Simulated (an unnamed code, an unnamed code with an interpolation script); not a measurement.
# G0W0 band structure of BaTiO3 (R3m)

Aim: the G0W0 bands of BaTiO3 (R3m) along the symmetry lines, with the gap off the mesh.

Method: LDA, Wannier functions and G0W0, plane waves, PAW, in the unnamed code.

Report form: the programs' logs are mostly left out.

### Step 1. The structure

Symmetry: R3m, No. 160, trigonal system. The conventional cell has a = 5.655 Å, b = 5.655 Å, c = 6.955 Å, α = 90.00°, β = 90.00°, γ = 120.00°. Nearest to Ba lie 12 O at 2.79 to 2.89 Å. Ti has 6 O at 1.87 to 2.14 Å nearest. Nearest to O lie 2 Ti at 1.87 to 2.14 Å and 4 Ba at 2.79 to 2.89 Å. Farther neighbours and most contacts between anions are not listed.

Coordinates:

```cif
data_structure
_symmetry_space_group_name_H-M 'R3m:H'
_symmetry_Int_Tables_number 160
_cell_length_a 5.6547
_cell_length_b 5.6547
_cell_length_c 6.9552
_cell_angle_alpha 90.000
_cell_angle_beta 90.000
_cell_angle_gamma 120.000
_cell_volume 192.60
loop_
_atom_site_label
_atom_site_type_symbol
_atom_site_symmetry_multiplicity
_atom_site_Wyckoff_symbol
_atom_site_fract_x
_atom_site_fract_y
_atom_site_fract_z
_atom_site_occupancy
Ba1 Ba 3 a 0.00000 0.00000 0.00000 1
Ti1 Ti 3 a 0.33333 0.66667 0.15117 1
O1 O 9 b 0.49703 0.99407 0.01157 1
```

The cell and positions come from the Crystallography Open Database and are kept as given unless a step says otherwise. Spin-orbit coupling is left out unless a step names it.

### Step 2. LDA bands

Levels along a band path, at the cheap level, show where the edges lie and whether the meshes to come will hold them.

This step: DFT, LDA, plane waves, PAW; PAW set soft_1.

File input.yaml:

```yaml
crystal:
  lattice:
    - [2.8273666084, 1.6323808724, 2.3183934932]
    - [-2.8273666084, 1.6323808724, 2.3183934932]
    - [0.0, -3.2647617449, 2.3183934932]
  atoms:
    - { symbol: Ba, position: [0.0, 0.0, 0.0] }
    - { symbol: Ti, position: [0.4845, 0.4845, 0.4845] }
    - { symbol: O, position: [0.5086, 0.5086, 0.0175] }
    - { symbol: O, position: [0.0175, 0.5086, 0.5086] }
    - { symbol: O, position: [0.5086, 0.0175, 0.5086] }
kpoints:
  mp_grid: { grid: [4, 4, 4] }
  band_path:
    path:
      - [[0.0, 0.0, 0.0], [0.5, 0.5, 0.5], [0.50282879, 0.49717121, 0.5]]
      - [[0.5, -0.49717121, 0.49717121], [0.5, 0.0, 0.0], [0.0, 0.0, 0.0], [0.49858561, -0.49858561, 0.0]]
      - [[0.50141439, 0.0, 0.49858561], [0.5, 0.0, 0.5], [0.0, 0.0, 0.0]]
    npoints: 10
hamiltonian:
  xc: lda
  pseudopotentials: { kind: paw, paw: { folder: soft_1 }, xc_functional: pbe }
scf:
  occupations: { method: fermi_dirac, width: 0.02 }
  n_extra_bands: 34
output:
  eigenvalues: true
  fatbands: true
  write_density: true
  write_potential: true
  elf: true
  volumetric_format: npy
```

On the command line:

```bash
$ dft run input.yaml --threads 3 --pin off --max-ram 92160MiB --backend cuda --events-out ev --progress --plain --runs-dir out --devices 1 --max-vram 13GiB
```

The job ended after 13 s (1 × NVIDIA H100 80GB HBM3 (shared by 6 runs) with 3 threads of AMD EPYC 7R13 (Zen 3), shared host; peak memory 0.93 GiB; 27 s of CPU time).

This step gave:

```yaml
filled_bands: 20
gap: 2.354 eV
valence_top_at: T
conduction_bottom_at: Γ
least_direct_gap: 2.685 eV
```

The gap is indirect, with the least direct gap 0.33 eV higher.

Valence density in the ac plane of the conventional cell at fractional y = 0.000, with atoms of Ba and Ti and O within 0.2 Å of it. It is the smooth field of the valence electrons, not physical close to the nuclei.

Ten steps, logarithmic in the rise over the least value, from '0' (0 e/Å³) to '9' (11 e/Å³), each cell a mean:
```
4553125786312454
5542113454211345
4321001221100134
2111111000111111
0112221001122210
0123332111233210
1123321101233221
5422221000122235
8742110000011268
9852110000011379
9743221000122368
6433321001233345
2233431101234322
1123321001123211
1111111000111111
3210001221100123
5431013443211245
5542125776311355
3553136897422454
```
Columns run along a (5.7 Å), rows up along c (7.0 Å), edges of the conventional cell, whose origin can differ from the input's. Atoms in or near the plane, at fractional coordinates: Ba at (0.00, 0.00), Ti at (0.00, 0.48), O at (0.50, 0.01).

Electrostatic potential energy in the ac plane of the conventional cell at fractional y = 0.000, with atoms of Ba and Ti and O within 0.2 Å of it. With pseudopotentials it is smooth inside the atoms' cores, unlike the true potential.

Ten even steps from '_' (-40 eV) to '@' (15 eV), each cell a mean:
```
____--##@@@@##--::++@@@@%%**..__
..::**%%@@@@@@%%##@@@@@@@@##==..
++##%%@@@@@@@@@@@@@@@@@@@@%%##**
%%@@@@@@@@@@@@@@@@@@@@@@@@@@@@%%
@@@@@@@@@@@@@@@@@@@@@@@@@@@@@@@@
@@@@@@@@@@@@@@@@@@@@@@@@@@@@@@@@
%%%%@@@@@@@@@@@@@@@@@@@@@@@@@@%%
==++%%@@@@@@@@@@@@@@@@@@@@%%##==
..::++%%@@@@@@@@@@@@@@@@@@##--..
....==%%@@@@@@@@@@@@@@@@@@**::..
..::++%%@@@@@@@@@@@@@@@@@@##--..
--++##@@@@@@@@@@@@@@@@@@@@%%**==
##%%@@@@@@@@@@@@@@@@@@@@@@@@@@%%
@@@@@@@@@@@@@@@@@@@@@@@@@@@@@@@@
@@@@@@@@@@@@@@@@@@@@@@@@@@@@@@@@
##%%@@@@@@@@@@@@@@@@@@@@@@@@%%%%
--++##@@@@@@@@%%%%@@@@@@@@%%**==
__..++%%@@@@##--::++@@@@@@**::__
____--##@@@@++..__--%%@@%%++____
```
Columns run along a (5.7 Å; values clipped at the 3rd and 97th percentile), rows up along c (7.0 Å), edges of the conventional cell, whose origin can differ from the input's. Atoms in or near the plane, at fractional coordinates: Ba at (0.00, 0.00), Ti at (0.00, 0.48), O at (0.50, 0.01).

### Step 3. Wannier functions (O:2p Ti:3d) on 8×8×8

Localised functions give a small Hamiltonian that interpolates between mesh points at no cost.

This step: maximally localised Wannier functions, LDA, plane waves, PAW; PAW set soft_1.

input.yaml, the sections that differ from step 2:

```yaml
kpoints:
  mp_grid: { grid: [4, 4, 4] }
scf:
  occupations: { method: fixed }
  n_extra_bands: 34
output:
  wannier:
    kmesh: [8, 8, 8]
    projections: [{ species: O, l: p, shell: 2 }, { species: Ti, l: d, shell: 3 }]
    minimise: true
    write_hr: true
    seedname: w
    conv_tol: 1.0e-06
    max_iter: 20000
    stability_check: false
    disentanglement:
      window: [5.32, 18.7]
      frozen_window: [5.32, 14.37]
      conv_tol: 1.0e-08
# crystal, hamiltonian: as in step 2
```

Run time: 16 s. Hardware: 1 × NVIDIA H100 80GB HBM3 (shared by 6 runs) with 3 threads; peak memory 1.3 GiB; 22 s of CPU time.

This step gave:

```
gauge-invariant spread     : 15.06 Å²
diagonal spread            : 0.001759 Å²
off-diagonal spread        : 0.3604 Å²
total spread               : 15.42 Å²
least projectability       : 0.6632
localisation steps         : 49
disentanglement steps      : 119
r.m.s. interpolation error : 1.13e-4 eV
r.m.s. error near the gap  : 1.01e-4 eV
```

Near the gap the model misses directly solved bands by 0.1 meV r.m.s. and by 1 meV at most in the window tested. This tests the starting bands, not the corrections carried with them.

Wannier functions, by row:

| function | x (Å) | y (Å) | z (Å) | spread (Å²) | nearest atom | distance (Å) |
| --- | --- | --- | --- | --- | --- | --- |
| 1 | 0 | 1.608 | 2.401 | 1.167 | O3 | 0.005 |
| 2 | 0 | 1.605 | 2.394 | 1.332 | O3 | 0.005 |
| 3 | 0 | 1.641 | 2.407 | 1.005 | O3 | 0.039 |
| 4 | -1.392 | -0.804 | 2.401 | 1.167 | O4 | 0.005 |
| 5 | -1.418 | -0.808 | 2.404 | 1.087 | O4 | 0.031 |
| 6 | -1.393 | -0.815 | 2.397 | 1.251 | O4 | 0.014 |
| 7 | 1.392 | -0.804 | 2.401 | 1.167 | O5 | 0.005 |
| 8 | 1.418 | -0.808 | 2.404 | 1.087 | O5 | 0.031 |
| 9 | 1.393 | -0.815 | 2.397 | 1.251 | O5 | 0.014 |
| 10 | 0 | 0 | 3.335 | 1.047 | Ti2 | 0.035 |
| 11 | 0 | -0.027 | 3.405 | 0.919 | Ti2 | 0.044 |
| 12 | 0 | 0.027 | 3.405 | 0.919 | Ti2 | 0.044 |
| 13 | 0 | -0.051 | 3.35 | 1.011 | Ti2 | 0.055 |
| 14 | 0 | 0.051 | 3.35 | 1.011 | Ti2 | 0.055 |

Frozen up to 4.55 eV; above it the model need not follow the bands. The electronic bands at the labelled points (eV, zero at the valence-band top):

| point | band 17 | band 18 | band 19 | band 20 | band 21 | band 22 | band 23 | band 24 |
| --- | --- | --- | --- | --- | --- | --- | --- | --- |
| Γ | -1.10 | -0.50 | -0.35 | -0.35 | 2.35 | 2.35 | 2.51 | 4.58 |
| halfway | -2.32 | -0.72 | -0.72 | -0.58 | 3.52 | 3.53 | 3.53 | 6.31 |
| T | -2.29 | -0.01 | -0.01 | 0.00 | 4.36 | 4.50 | 4.50 | 7.77 |
| halfway | -2.29 | -0.01 | -0.01 | 0.00 | 4.35 | 4.50 | 4.50 | 7.77 |
| H2 | -2.29 | -0.02 | -0.01 | 0.00 | 4.35 | 4.50 | 4.50 | 7.77 |
| jump to H0 | -2.29 | -0.02 | -0.01 | 0.00 | 4.35 | 4.50 | 4.50 | 7.77 |
| halfway | -2.10 | -0.82 | -0.57 | -0.51 | 3.52 | 3.97 | 4.09 | 6.28 |
| L | -1.68 | -1.62 | -0.93 | -0.79 | 2.51 | 3.80 | 3.89 | 4.54 |
| halfway | -1.43 | -1.21 | -0.63 | -0.58 | 2.44 | 3.07 | 3.15 | 4.57 |
| Γ | -1.10 | -0.50 | -0.35 | -0.35 | 2.35 | 2.35 | 2.51 | 4.58 |
| halfway | -1.60 | -1.07 | -0.86 | -0.45 | 2.98 | 3.21 | 3.41 | 5.04 |
| S0 | -1.60 | -0.85 | -0.81 | -0.05 | 3.88 | 3.88 | 4.22 | 5.18 |
| jump to S2 | -1.60 | -0.85 | -0.81 | -0.05 | 3.88 | 3.88 | 4.22 | 5.18 |
| halfway | -1.60 | -0.85 | -0.81 | -0.05 | 3.88 | 3.88 | 4.22 | 5.18 |
| F | -1.60 | -0.85 | -0.81 | -0.05 | 3.88 | 3.88 | 4.22 | 5.18 |
| halfway | -1.63 | -0.99 | -0.89 | -0.47 | 3.06 | 3.20 | 3.41 | 5.05 |
| Γ | -1.10 | -0.50 | -0.35 | -0.35 | 2.35 | 2.35 | 2.51 | 4.58 |

The same for Kohn-Sham, solved directly:

| point | band 17 | band 18 | band 19 | band 20 | band 21 | band 22 | band 23 | band 24 |
| --- | --- | --- | --- | --- | --- | --- | --- | --- |
| Γ | -1.10 | -0.50 | -0.35 | -0.35 | 2.35 | 2.35 | 2.51 | 4.58 |
| T | -2.29 | -0.01 | -0.01 | 0.00 | 4.35 | 4.50 | 4.50 | 6.66 |
| H2 | -2.29 | -0.02 | -0.01 | 0.00 | 4.35 | 4.50 | 4.50 | 6.66 |
| H0 | -2.29 | -0.02 | -0.01 | 0.00 | 4.35 | 4.50 | 4.50 | 6.66 |
| L | -1.68 | -1.62 | -0.93 | -0.79 | 2.51 | 3.80 | 3.89 | 4.54 |
| Γ | -1.10 | -0.50 | -0.35 | -0.35 | 2.35 | 2.35 | 2.51 | 4.58 |
| S0 | -1.60 | -0.85 | -0.81 | -0.05 | 3.88 | 3.88 | 4.22 | 5.13 |
| S2 | -1.60 | -0.85 | -0.81 | -0.05 | 3.88 | 3.88 | 4.22 | 5.13 |
| F | -1.60 | -0.85 | -0.81 | -0.05 | 3.88 | 3.88 | 4.22 | 5.13 |
| Γ | -1.10 | -0.50 | -0.35 | -0.35 | 2.35 | 2.35 | 2.51 | 4.58 |

### Step 4. G0W0 at every point of the mesh: 4×4×4 mesh, 267 empty bands, screening to 150 eV, PAW set soft_1 files

G0W0 replaces the xc potential by the self-energy, built once from these orbitals. Only a window of levels is corrected, while the sums run over the empty bands that the input names.

This step: G0W0 on LDA, plane waves, PAW; PAW set soft_1.

input.yaml, the sections that differ from step 3:

```yaml
scf:
  occupations: { method: fixed }
gw:
  n_empty_bands: 267
  ecut_chi: 150.0
  qp_bands: [v9, c5]
  screening: { model: contour_deformation }
# crystal, kpoints, hamiltonian: as in step 3
# output: removed
```

Wall time 21 s (1 × NVIDIA H100 80GB HBM3 (shared by 6 runs) with 3 threads); peak memory 1.2 GiB; 30 s of CPU time.

This step gave:

- bands summed: 287
- RPA ε∞ on this mesh (eigenvalues): 5.390, 5.861, 5.861
- plane waves in the screening matrix: 251
- q-points in the mesh: 64
- G0W0 gap on the mesh: 4.097 eV
- k of the valence top: -0.5, -0.5, -0.5
- k of the conduction bottom: 0, 0, 0
- starting gap on the mesh: 2.354 eV
- Z at the valence top: 0.7221
- Z at the conduction bottom: 0.7420
- least direct G0W0 gap on the computed points: 4.408 eV

The gap on the mesh goes from 2.35 eV to 4.10 eV, a correction of +1.74 eV. Between the two edge states, bare exchange in place of the xc potential would open the gap by 12.50 eV, and correlation takes back 10.76 eV.

### Step 5. Interpolating the corrections

A script adds the corrections, carried to the Wannier functions and back, to the LDA levels, along the path and on a 13×13×13 mesh.

```
G0W0 gap over the zone     : 4.089 eV
valence top at             : T
starting gap over the zone : 2.354 eV
least direct G0W0 gap      : 4.332 eV
G0W0 gap on the mesh       : 4.097 eV
valence width, start       : 4.350 eV
valence width, G0W0        : 4.483 eV
gap by a rigid shift       : 4.097 eV
```

Levels solved directly plus the interpolated quasiparticle correction. Limits: finite bands, cutoff and mesh; no spin-orbit coupling; coarse k mesh. The quasiparticle bands at the labelled points (eV, zero at the valence-band top of each set):

| point | band 17 | band 18 | band 19 | band 20 | band 21 | band 22 | band 23 |
| --- | --- | --- | --- | --- | --- | --- | --- |
| Γ | -1.16 | -0.42 | -0.31 | -0.31 | 4.10 | 4.10 | 4.21 |
| halfway | -2.35 | -0.75 | -0.75 | -0.62 | 5.30 | 5.30 | 5.30 |
| T | -2.32 | -0.01 | -0.01 | 0.00 | 6.12 | 6.28 | 6.28 |
| halfway | -2.32 | -0.01 | -0.01 | 0.00 | 6.12 | 6.28 | 6.28 |
| H2 | -2.32 | -0.01 | -0.01 | 0.00 | 6.12 | 6.28 | 6.28 |
| jump to H0 | -2.32 | -0.01 | -0.01 | 0.00 | 6.12 | 6.28 | 6.28 |
| halfway | -2.13 | -0.85 | -0.62 | -0.53 | 5.30 | 5.75 | 5.87 |
| L | -1.71 | -1.65 | -0.92 | -0.80 | 4.29 | 5.57 | 5.67 |
| halfway | -1.49 | -1.24 | -0.59 | -0.57 | 4.19 | 4.83 | 4.90 |
| Γ | -1.16 | -0.42 | -0.31 | -0.31 | 4.10 | 4.10 | 4.21 |
| halfway | -1.64 | -1.12 | -0.86 | -0.47 | 4.75 | 4.98 | 5.17 |
| S0 | -1.71 | -0.92 | -0.88 | -0.07 | 5.66 | 5.67 | 6.01 |
| jump to S2 | -1.71 | -0.92 | -0.88 | -0.07 | 5.66 | 5.67 | 6.01 |
| halfway | -1.71 | -0.92 | -0.88 | -0.07 | 5.66 | 5.67 | 6.01 |
| F | -1.71 | -0.92 | -0.88 | -0.07 | 5.66 | 5.67 | 6.01 |
| halfway | -1.68 | -1.05 | -0.89 | -0.50 | 4.84 | 4.97 | 5.17 |
| Γ | -1.16 | -0.42 | -0.31 | -0.31 | 4.10 | 4.10 | 4.21 |

The same for LDA:

| point | band 17 | band 18 | band 19 | band 20 | band 21 | band 22 | band 23 |
| --- | --- | --- | --- | --- | --- | --- | --- |
| Γ | -1.10 | -0.50 | -0.35 | -0.35 | 2.35 | 2.35 | 2.51 |
| T | -2.29 | -0.01 | -0.01 | 0.00 | 4.35 | 4.50 | 4.50 |
| H2 | -2.29 | -0.02 | -0.01 | 0.00 | 4.35 | 4.50 | 4.50 |
| H0 | -2.29 | -0.02 | -0.01 | 0.00 | 4.35 | 4.50 | 4.50 |
| L | -1.68 | -1.62 | -0.93 | -0.79 | 2.51 | 3.80 | 3.89 |
| Γ | -1.10 | -0.50 | -0.35 | -0.35 | 2.35 | 2.35 | 2.51 |
| S0 | -1.60 | -0.85 | -0.81 | -0.05 | 3.88 | 3.88 | 4.22 |
| S2 | -1.60 | -0.85 | -0.81 | -0.05 | 3.88 | 3.88 | 4.22 |
| F | -1.60 | -0.85 | -0.81 | -0.05 | 3.88 | 3.88 | 4.22 |
| Γ | -1.10 | -0.50 | -0.35 | -0.35 | 2.35 | 2.35 | 2.51 |

Minima of the lowest conduction band, from levels solved directly at the displaced points, plus the interpolated correction; masses are left empty at degenerate points, on flat bands and where the interpolated correction rules the curvature; G0W0 masses are rough. Conduction valleys, by row:

| point | k (reciprocal lattice) | valleys in the zone | G0W0 level above the valence top (eV) | LDA level above the valence top (eV) | G0W0 principal masses (m_e) | LDA principal masses (m_e) |
| --- | --- | --- | --- | --- | --- | --- |
| - | -0.017 -0.018 0.067 | 6 | 4.089 | 2.356 | 0.920 1.175 1.815 | 0.834 1.297 2.474 |
| Γ | 0.000 0.000 0.000 | 1 | 4.097 | 2.354 | - | - |

Second differences of levels solved directly at the displaced points, plus the interpolated correction, at the quasiparticle band edges; no spin-orbit coupling; left empty where the band is flat or the interpolated correction rules the curvature. Effective masses, by row:

| carrier | point | Cartesian direction | band | LDA mass (m_e) | G0W0 mass (m_e) |
| --- | --- | --- | --- | --- | --- |
| hole | T | 100 | 20 | 0.918 | 0.874 |
| hole | T | 100 | 19 | 1.239 | 1.175 |
| hole | T | 100 | 18 | 0.893 | 0.795 |
| hole | T | 010 | 20 | 0.855 | 0.838 |
| hole | T | 010 | 19 | 1.393 | 1.264 |
| hole | T | 010 | 18 | 0.857 | 0.765 |
| hole | T | 001 | 20 | 1.277 | 1.283 |
| hole | T | 001 | 19 | 0.972 | 0.889 |
| hole | T | 001 | 18 | 0.972 | 0.889 |
| hole | T | 110 | 20 | 0.831 | 0.804 |
| hole | T | 110 | 19 | 1.277 | 1.181 |
| hole | T | 110 | 18 | 0.833 | 0.749 |
| hole | T | 111 | 20 | 1.059 | 1.024 |
| hole | T | 111 | 19 | 1.523 | 1.361 |
| hole | T | 111 | 18 | 0.801 | 0.737 |
| electron | -0.017 -0.018 0.067 | 100 | 21 | 1.281 | 1.158 |
| electron | -0.017 -0.018 0.067 | 010 | 21 | 1.744 | 1.682 |
| electron | -0.017 -0.018 0.067 | 001 | 21 | 0.968 | 0.956 |
| electron | -0.017 -0.018 0.067 | 110 | 21 | 1.476 | 1.371 |
| electron | -0.017 -0.018 0.067 | 111 | 21 | 0.987 | 1.075 |

Corrections by starting level (eV, on the run's own energy scale, so only their differences matter):

| start | correction |
| --- | --- |
| -4.35 | −0.43 |
| -3.59 | −0.34 |
| -2.96 | −0.26 |
| -2.69 | −0.41 |
| -2.36 | −0.32 |
| -2.17 | −0.31 |
| -1.60 | −0.41 |
| -0.91 | −0.33 |
| -0.59 | −0.33 |
| -0.45 | −0.31 |
| -0.01 | −0.30 |
| 2.35 | +1.45 |
| 2.51 | +1.48 |
| 3.53 | +1.47 |
| 3.97 | +1.48 |
| 4.57 | +1.68 |
| 6.30 | +1.52 |
| 7.88 | +1.41 |

(Part 1 of 2 ends here.)

[Paths, hosts, dates, memory and timing lines, banners, echoed tables and standing remarks are left out of the program output.]

[Logs are printed without paths, hosts, clocks, repeated set-up lines and the standing remarks that a program may print on its own settings, such as how far it seeks lower states.]

[Runs of the session that timed out or met a known fault of the program may be left out.]

[Hosts, paths, dates, database ids (printed as entryN), source tags and the programs' standing remarks are cut or masked in the printed files.]
